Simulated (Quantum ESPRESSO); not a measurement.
# λ and ρ(T) of Sr (Fm-3m) from pw.x, ph.x and EPW, part 2 of 5

Aim: the electron–phonon coupling and the phonon-limited resistivity of Sr (Fm-3m), by Wannier interpolation to fine meshes.

Quantum ESPRESSO 7.5; DFT LDA, scalar-relativistic, plane waves, PseudoDojo 0.4.1 norm-conserving pseudopotentials.

So far. Step 2 (Relaxation): The volume ends at 48.68 Å³ an atom, -13.6 % from the start. Step 3 (Ground state): The Fermi level lies at 5.824 eV and the pressure is -0.009 GPa.

### 4. Phonons on the coarse mesh

ph.x gives the dynamical matrices and the changes of the potential on a coarse q mesh, which EPW interpolates.

The input, ph.in:

```
phonons
&INPUTPH
  prefix       = 'x'
  outdir       = './tmp'
  tr2_ph       = 1.0d-14
  fildyn       = 'x.dyn'
  fildvscf     = 'dvscf'
  ldisp        = .true.
  nq1          = 4
  nq2          = 4
  nq3          = 4
  alpha_mix(1) = 0.5
  amass(1)     = 87.62
/
```

Run with:

```
$ OMP_NUM_THREADS=1 mpirun -n 8 ph.x -nk 8 -in ph.in > ph.out
```

The log of the run:

```text
[banner, memory and clock lines left out]
Program PHONON v.7.5

     ./tmp/x.save/

     IMPORTANT: XC functional enforced from input :
     Exchange-correlation= PW
                           (   1   4   0   0   0   0   0)
     Any further DFT definition will be discarded
     Please, verify this is what you really want

     G-vector sticks info

     Reading collected, re-writing distributed wavefunctions in ./tmp/

     Dynamical matrices for ( 4, 4, 4)  uniform grid of q-points
     (   8 q-points):
       N         xq(1)         xq(2)         xq(3)
       1   0.000000000   0.000000000   0.000000000
       2   0.176776695   0.176776695  -0.176776695
       3  -0.353553391  -0.353553391   0.353553391
       4   0.353553391   0.000000000   0.000000000
       5  -0.176776695  -0.530330086   0.530330086
       6   0.000000000  -0.353553391   0.353553391
       7  -0.707106781   0.000000000   0.000000000
       8  -0.707106781   0.353553391   0.000000000

     Number and degeneracy of irreps per q-point
       N         xq(1)         xq(2)         xq(3)   N irreps
       1   0.000000000   0.000000000   0.000000000       1
        3
       2   0.176776695   0.176776695  -0.176776695       2
        1   2
       3  -0.353553391  -0.353553391   0.353553391       2
        1   2
       4   0.353553391   0.000000000   0.000000000       2
        1   2
       5  -0.176776695  -0.530330086   0.530330086       3
     No degeneracy
       6   0.000000000  -0.353553391   0.353553391       3
     No degeneracy
       7  -0.707106781   0.000000000   0.000000000       2
        1   2
       8  -0.707106781   0.353553391   0.000000000       2
        1   2

     Saving dvscf to file. Distribute only q points, not irreducible representations.

     Calculation of q =    0.0000000   0.0000000   0.0000000

     phonons

     bravais-lattice index     =            0
     lattice parameter (alat)  =       7.7448  a.u.
     unit-cell volume          =     328.4815 (a.u.)^3
     number of atoms/cell      =            1
     number of atomic types    =            1
     kinetic-energy cut-off    =      68.0000  Ry
     charge density cut-off    =     272.0000  Ry
     convergence threshold     =      1.0E-14
     beta                      =       0.5000
     number of iterations used =            4
     Exchange-correlation= PW
                           (   1   4   0   0   0   0   0)

     celldm(1)=    7.74477  celldm(2)=    0.00000  celldm(3)=    0.00000
     celldm(4)=    0.00000  celldm(5)=    0.00000  celldm(6)=    0.00000

     crystal axes: (cart. coord. in units of alat)
               a(1) = (  0.0000  0.7071  0.7071 )
               a(2) = (  0.7071  0.0000  0.7071 )
               a(3) = (  0.7071  0.7071  0.0000 )

     reciprocal axes: (cart. coord. in units 2 pi/alat)
               b(1) = ( -0.7071  0.7071  0.7071 )
               b(2) = (  0.7071 -0.7071  0.7071 )
               b(3) = (  0.7071  0.7071 -0.7071 )

     Atoms inside the unit cell:

     Cartesian axes

     site n.  atom      mass           positions (alat units)
        1  Sr     87.6200   tau(    1) = (    0.00000    0.00000    0.00000  )

     Computing dynamical matrix for
                    q = (   0.0000000   0.0000000   0.0000000 )

     49 Sym.Ops. (with q -> -q+G )

     G cutoff =  413.2629  (  24933 G-vectors)     FFT grid: ( 45, 45, 45)

     number of k points=    72  Marzari-Vanderbilt smearing, width (Ry)=  0.0200

     PseudoPot. # 1 for Sr read from file:
     ./pseudo/Sr.upf
     Pseudo is Norm-conserving + core correction, Zval = 10.0
     Using radial grid of 1812 points,  6 beta functions with:
                l(1) =   0
                l(2) =   0
                l(3) =   1
                l(4) =   1
                l(5) =   2
                l(6) =   2

     Mode symmetry, O_h (m-3m)  point group:

     Atomic displacements:
     There are    1 irreducible representations

     Representation     1      3 modes -  To be done

     Alpha used in Ewald sum =   2.8000

     Representation #   1 modes #   1   2   3

     Self-consistent Calculation

     Pert. #  1: Fermi energy shift (Ry) =    -4.1359E-25     5.6424E-37
     Pert. #  2: Fermi energy shift (Ry) =     5.5145E-25    -3.1347E-37
     Pert. #  3: Fermi energy shift (Ry) =    -1.3786E-25     3.1347E-37

      thresh= 1.000E-02 alpha_mix =  0.500 |ddv_scf|^2 =  3.594E-07

     Pert. #  1: Fermi energy shift (Ry) =    -1.1201E-25    -9.7958E-40
     Pert. #  2: Fermi energy shift (Ry) =    -3.4466E-26     2.9387E-39
     Pert. #  3: Fermi energy shift (Ry) =     0.0000E+00     1.4694E-39

      thresh= 5.995E-05 alpha_mix =  0.500 |ddv_scf|^2 =  5.080E-09

     Pert. #  1: Fermi energy shift (Ry) =     2.8004E-26    -3.0612E-41
     Pert. #  2: Fermi energy shift (Ry) =     3.8774E-26     6.1224E-41
     Pert. #  3: Fermi energy shift (Ry) =    -1.5079E-26     1.5306E-41

      thresh= 7.127E-06 alpha_mix =  0.500 |ddv_scf|^2 =  5.700E-10

     Pert. #  1: Fermi energy shift (Ry) =    -1.5079E-26     3.0612E-41
     Pert. #  2: Fermi energy shift (Ry) =    -9.0473E-26    -3.0612E-41
     Pert. #  3: Fermi energy shift (Ry) =    -8.6165E-27    -7.6530E-41

      thresh= 2.387E-06 alpha_mix =  0.500 |ddv_scf|^2 =  1.332E-12

     Pert. #  1: Fermi energy shift (Ry) =     1.2709E-25    -1.1958E-41
     Pert. #  2: Fermi energy shift (Ry) =     2.5849E-26    -1.1479E-41
     Pert. #  3: Fermi energy shift (Ry) =     3.4466E-26     5.2614E-42

      thresh= 1.154E-07 alpha_mix =  0.500 |ddv_scf|^2 =  6.143E-15

     End of self-consistent calculation

     Convergence has been achieved

     Number of q in the star =    1
     List of q in the star:
          1   0.000000000   0.000000000   0.000000000

     Diagonalizing the dynamical matrix

     q = (    0.000000000   0.000000000   0.000000000 )

 **************************************************************************
     freq (    1) =      -0.439709 [THz] =     -14.667117 [cm-1]
     freq (    2) =      -0.439709 [THz] =     -14.667117 [cm-1]
     freq (    3) =      -0.439709 [THz] =     -14.667117 [cm-1]
 **************************************************************************

     Mode symmetry, O_h (m-3m)  point group:

     freq (   1-   3) =        -14.7  [cm-1]   --> T_1u G_15  G_4- I

     Calculation of q =    0.1767767   0.1767767  -0.1767767

     G-vector sticks info

     Title:
     phonons

     bravais-lattice index     =            0
     lattice parameter (alat)  =       7.7448  a.u.
     unit-cell volume          =     328.4815 (a.u.)^3
     number of atoms/cell      =            1
     number of atomic types    =            1
[...]
thresh= 1.855E-08 alpha_mix =  0.500 |ddv_scf|^2 =  2.496E-16

     End of self-consistent calculation

     Convergence has been achieved

     Representation #   2 modes #   2   3

     Self-consistent Calculation

      thresh= 1.000E-02 alpha_mix =  0.500 |ddv_scf|^2 =  1.648E-06

      thresh= 1.284E-04 alpha_mix =  0.500 |ddv_scf|^2 =  6.685E-09

      thresh= 8.176E-06 alpha_mix =  0.500 |ddv_scf|^2 =  1.159E-09

      thresh= 3.404E-06 alpha_mix =  0.500 |ddv_scf|^2 =  1.477E-11

[...]
End of self-consistent calculation

     Convergence has been achieved

     Number of q in the star =    3
     List of q in the star:
          1  -0.707106781  -0.000000000   0.000000000
          2   0.000000000  -0.000000000  -0.707106781
          3  -0.000000000  -0.707106781   0.000000000

     Diagonalizing the dynamical matrix

     q = (   -0.707106781   0.000000000   0.000000000 )

 **************************************************************************
     freq (    1) =       2.449870 [THz] =      81.718884 [cm-1]
     freq (    2) =       2.449870 [THz] =      81.718884 [cm-1]
     freq (    3) =       3.392992 [THz] =     113.178021 [cm-1]
 **************************************************************************

     Mode symmetry, D_4h(4/mmm) point group:

     freq (   1-   2) =         81.7  [cm-1]   --> E_u  X_5' M_5'
     freq (   3-   3) =        113.2  [cm-1]   --> A_2u X_4' M_4'

     Calculation of q =   -0.7071068   0.3535534   0.0000000

     G-vector sticks info

     Title:
     phonons

     bravais-lattice index     =            0
     lattice parameter (alat)  =       7.7448  a.u.
     unit-cell volume          =     328.4815 (a.u.)^3
     number of atoms/cell      =            1
     number of atomic types    =            1
     number of electrons       =        10.00
     number of Kohn-Sham states=            9
     kinetic-energy cutoff     =      68.0000  Ry
     charge density cutoff     =     272.0000  Ry
     Exchange-correlation= PW
                           (   1   4   0   0   0   0   0)

     celldm(1)=   7.744772  celldm(2)=   0.000000  celldm(3)=   0.000000
     celldm(4)=   0.000000  celldm(5)=   0.000000  celldm(6)=   0.000000

     crystal axes: (cart. coord. in units of alat)
               a(1) = (   0.000000   0.707107   0.707107 )
               a(2) = (   0.707107   0.000000   0.707107 )
               a(3) = (   0.707107   0.707107   0.000000 )

     reciprocal axes: (cart. coord. in units 2 pi/alat)
               b(1) = ( -0.707107  0.707107  0.707107 )
               b(2) = (  0.707107 -0.707107  0.707107 )
               b(3) = (  0.707107  0.707107 -0.707107 )

     PseudoPot. # 1 for Sr read from file:
     ./pseudo/Sr.upf
     Pseudo is Norm-conserving + core correction, Zval = 10.0
     Using radial grid of 1812 points,  6 beta functions with:
[...]
l(5) =   2
                l(6) =   2

     atomic species   valence    mass     pseudopotential
     Sr               10.00    87.62000     Sr( 1.00)

     48 Sym. Ops., with inversion, found

   Cartesian axes

     site n.     atom                  positions (alat units)
         1        Sr     tau(   1) = (   0.0000000   0.0000000   0.0000000  )

     number of k points=   524  Marzari-Vanderbilt smearing, width (Ry)=  0.0200

     Number of k-points >= 100: set verbosity='high' to print them.

     Dense  grid:    24933 G-vectors     FFT dimensions: (  45,  45,  45)

     The potential is recalculated from file :
     ./tmp/_ph0/x.q_8/x.save/charge-density

     Starting wfcs are    5 atomic +    4 random wfcs

     Band Structure Calculation
     Davidson diagonalization with overlap

     ethr =  1.00E-10,  avg # of iterations = 25.9

     End of band structure calculation

     Number of k-points >= 100: set verbosity='high' to print the bands.

     the Fermi energy is     5.8238 ev

     Writing config to output data dir ./tmp/_ph0/x.q_8/x.save/ :
     XML data file

     phonons

     bravais-lattice index     =            0
     lattice parameter (alat)  =       7.7448  a.u.
     unit-cell volume          =     328.4815 (a.u.)^3
     number of atoms/cell      =            1
     number of atomic types    =            1
     kinetic-energy cut-off    =      68.0000  Ry
     charge density cut-off    =     272.0000  Ry
     convergence threshold     =      1.0E-14
     beta                      =       0.5000
     number of iterations used =            4
     Exchange-correlation= PW
                           (   1   4   0   0   0   0   0)

     celldm(1)=    7.74477  celldm(2)=    0.00000  celldm(3)=    0.00000
     celldm(4)=    0.00000  celldm(5)=    0.00000  celldm(6)=    0.00000

     crystal axes: (cart. coord. in units of alat)
               a(1) = (  0.0000  0.7071  0.7071 )
               a(2) = (  0.7071  0.0000  0.7071 )
               a(3) = (  0.7071  0.7071  0.0000 )

     reciprocal axes: (cart. coord. in units 2 pi/alat)
               b(1) = ( -0.7071  0.7071  0.7071 )
               b(2) = (  0.7071 -0.7071  0.7071 )
               b(3) = (  0.7071  0.7071 -0.7071 )

     Atoms inside the unit cell:

     Cartesian axes

     site n.  atom      mass           positions (alat units)
        1  Sr     87.6200   tau(    1) = (    0.00000    0.00000    0.00000  )

     Computing dynamical matrix for
                    q = (  -0.7071068   0.3535534   0.0000000 )

      8 Sym.Ops. (no q -> -q+G )

     G cutoff =  413.2629  (  24933 G-vectors)     FFT grid: ( 45, 45, 45)

     number of k points=   524  Marzari-Vanderbilt smearing, width (Ry)=  0.0200

     PseudoPot. # 1 for Sr read from file:
     ./pseudo/Sr.upf
     Pseudo is Norm-conserving + core correction, Zval = 10.0
     Using radial grid of 1812 points,  6 beta functions with:
                l(1) =   0
                l(2) =   0
                l(3) =   1
                l(4) =   1
                l(5) =   2
                l(6) =   2

     Mode symmetry, D_2d (-42m) point group:

     Atomic displacements:
     There are    2 irreducible representations

     Representation     1      1 modes -  To be done

     Representation     2      2 modes -  To be done

     Alpha used in Ewald sum =   2.8000

     Representation #   1 mode #   1

     Self-consistent Calculation

[...]
thresh= 4.082E-08 alpha_mix =  0.500 |ddv_scf|^2 =  2.764E-15

     End of self-consistent calculation

     Convergence has been achieved

     Representation #   2 modes #   2   3

     Self-consistent Calculation

      thresh= 1.000E-02 alpha_mix =  0.500 |ddv_scf|^2 =  6.219E-06

      thresh= 2.494E-04 alpha_mix =  0.500 |ddv_scf|^2 =  1.355E-06

      thresh= 1.164E-04 alpha_mix =  0.500 |ddv_scf|^2 =  3.020E-09

      thresh= 5.496E-06 alpha_mix =  0.500 |ddv_scf|^2 =  1.247E-10

      thresh= 1.117E-06 alpha_mix =  0.500 |ddv_scf|^2 =  1.162E-12

      thresh= 1.078E-07 alpha_mix =  0.500 |ddv_scf|^2 =  1.082E-13

      thresh= 3.290E-08 alpha_mix =  0.500 |ddv_scf|^2 =  5.066E-16

     End of self-consistent calculation

     Convergence has been achieved

     Number of q in the star =    6
     List of q in the star:
          1  -0.707106781   0.353553391  -0.000000000
          2   0.707106781   0.000000000   0.353553391
          3   0.707106781  -0.000000000  -0.353553391
          4   0.707106781  -0.353553391   0.000000000
          5   0.353553391  -0.000000000  -0.707106781
          6  -0.353553391  -0.000000000   0.707106781

     Diagonalizing the dynamical matrix

     q = (   -0.707106781   0.353553391   0.000000000 )

 **************************************************************************
     freq (    1) =       2.129527 [THz] =      71.033385 [cm-1]
     freq (    2) =       2.942774 [THz] =      98.160383 [cm-1]
     freq (    3) =       2.942774 [THz] =      98.160383 [cm-1]
 **************************************************************************

     Mode symmetry, D_2d (-42m) point group:

     freq (   1-   1) =         71.0  [cm-1]   --> B_2  X_3  W_2
     freq (   2-   3) =         98.2  [cm-1]   --> E    X_5  W_3
```

Wall time 25 min (8 MPI ranks of Arm Neoverse V2, shared host).

This step gave:

```
lowest frequency off the zone centre                                            : 33.60 cm⁻¹
largest magnitude of the acoustic modes at the zone centre, before the sum rule : 14.67 cm⁻¹
```

Frequencies at the irreducible wavevectors:

| q1 | q2 | q3 | star | mode 1 (cm⁻¹) | mode 2 (cm⁻¹) | mode 3 (cm⁻¹) |
| --- | --- | --- | --- | --- | --- | --- |
| 0 | 0 | 0 | 1 | -14.7 | -14.7 | -14.7 |
| 0 | 0 | 0.25 | 8 | 33.6 | 33.6 | 75.1 |
| 0 | 0 | -0.5 | 4 | 49.8 | 49.8 | 103.7 |
| 0 | 0.25 | 0.25 | 6 | 57 | 57 | 72.1 |
| 0 | 0.25 | -0.5 | 24 | 67 | 75 | 102.3 |
| 0 | 0.25 | -0.25 | 12 | 47.3 | 79.3 | 90.3 |
| 0 | -0.5 | -0.5 | 3 | 81.7 | 81.7 | 113.2 |
| 0.25 | -0.5 | -0.25 | 6 | 71 | 98.2 | 98.2 |

The lowest mode off the zone centre lies at 33.6 cm⁻¹ and the highest of all solved modes at 113 cm⁻¹, so the solved wavevectors are stable. The acoustic modes at the centre lie within 15 cm⁻¹ of zero before the sum rule is imposed.

### 5. Bands for the check

Bands on a path serve later as the test of the Wannier interpolation; inside the frozen window, points that lie on the coarse mesh match by construction, and those between them test it.

The input, bands.in:

```
&CONTROL
  calculation = 'bands'
  prefix      = 'x'
  outdir      = './tmp'
  pseudo_dir  = './pseudo'
  verbosity   = 'high'
/
&SYSTEM
  ibrav       = 0
  nat         = 1
  ntyp        = 1
  ecutwfc     = 68.0
  occupations = 'smearing'
  smearing    = 'mv'
  degauss     = 0.02
  nbnd        = 28
/
&ELECTRONS
  conv_thr = 1.0d-10
/
ATOMIC_SPECIES
 Sr     87.6200  Sr.upf
CELL_PARAMETERS angstrom
     0.000000000    2.897976000    2.897976000
     2.897976000    0.000000000    2.897976000
     2.897976000    2.897976000    0.000000000
ATOMIC_POSITIONS crystal
 Sr     0.000000000   0.000000000   0.000000000
K_POINTS crystal
29
 0.37500000 0.37500000 0.75000000 0.03448276
 0.33750000 0.33750000 0.67500000 0.03448276
 0.30000000 0.30000000 0.60000000 0.03448276
 0.26250000 0.26250000 0.52500000 0.03448276
[the list of k-points goes on]
```

Run with:

```
$ OMP_NUM_THREADS=1 mpirun -n 8 pw.x -nk 8 -in bands.in > bands.out
```

The log of the run:

```text
[banner, memory and clock lines left out]
[...]
number of Kohn-Sham states=           28
     number of k points=    29  Marzari-Vanderbilt smearing, width (Ry)=  0.0200
```

Run time: 7.3 s. Hardware: 8 MPI ranks; 52 s of CPU time.

### 6. States on the coarse mesh

Wannier functions need the states on a full uniform k mesh, and the couplings need it to be a multiple of the q mesh.

The input, nscf.in:

```
&CONTROL
  calculation = 'nscf'
  prefix      = 'x'
  outdir      = './tmp'
  pseudo_dir  = './pseudo'
  verbosity   = 'high'
/
&SYSTEM
  ibrav       = 0
  nat         = 1
  ntyp        = 1
  ecutwfc     = 68.0
  occupations = 'smearing'
  smearing    = 'mv'
  degauss     = 0.02
  nbnd        = 28
/
&ELECTRONS
  conv_thr = 1.0d-11
/
ATOMIC_SPECIES
 Sr     87.6200  Sr.upf
CELL_PARAMETERS angstrom
     0.000000000    2.897976000    2.897976000
     2.897976000    0.000000000    2.897976000
     2.897976000    2.897976000    0.000000000
ATOMIC_POSITIONS crystal
 Sr     0.000000000   0.000000000   0.000000000
K_POINTS crystal
512
 0.00000000 0.00000000 0.00000000 0.00195312
 0.00000000 0.00000000 0.12500000 0.00195312
 0.00000000 0.00000000 0.25000000 0.00195312
 0.00000000 0.00000000 0.37500000 0.00195312
[the list of k-points goes on]
```

Run with:

```
$ OMP_NUM_THREADS=1 mpirun -n 8 pw.x -nk 8 -in nscf.in > nscf.out
```

The log of the run:

```text
[banner, memory and clock lines left out]
[...]
number of Kohn-Sham states=           28
     the Fermi energy is     5.7830 ev
```

Elapsed: 1.8 min, on 8 MPI ranks; 14 min of CPU time.

This step gave:

* Fermi energy: 5.783 eV

[end of part 2 of 5]

[The logs of pw.x and epw.x are selected lines.]

[Logs are printed without paths, hosts, clocks, repeated set-up lines and the standing remarks that a program may print on its own settings, such as how far it seeks lower states.]

[Hosts, paths, dates, database ids (printed as entryN), source tags and the programs' standing remarks are cut or masked in the printed files.]
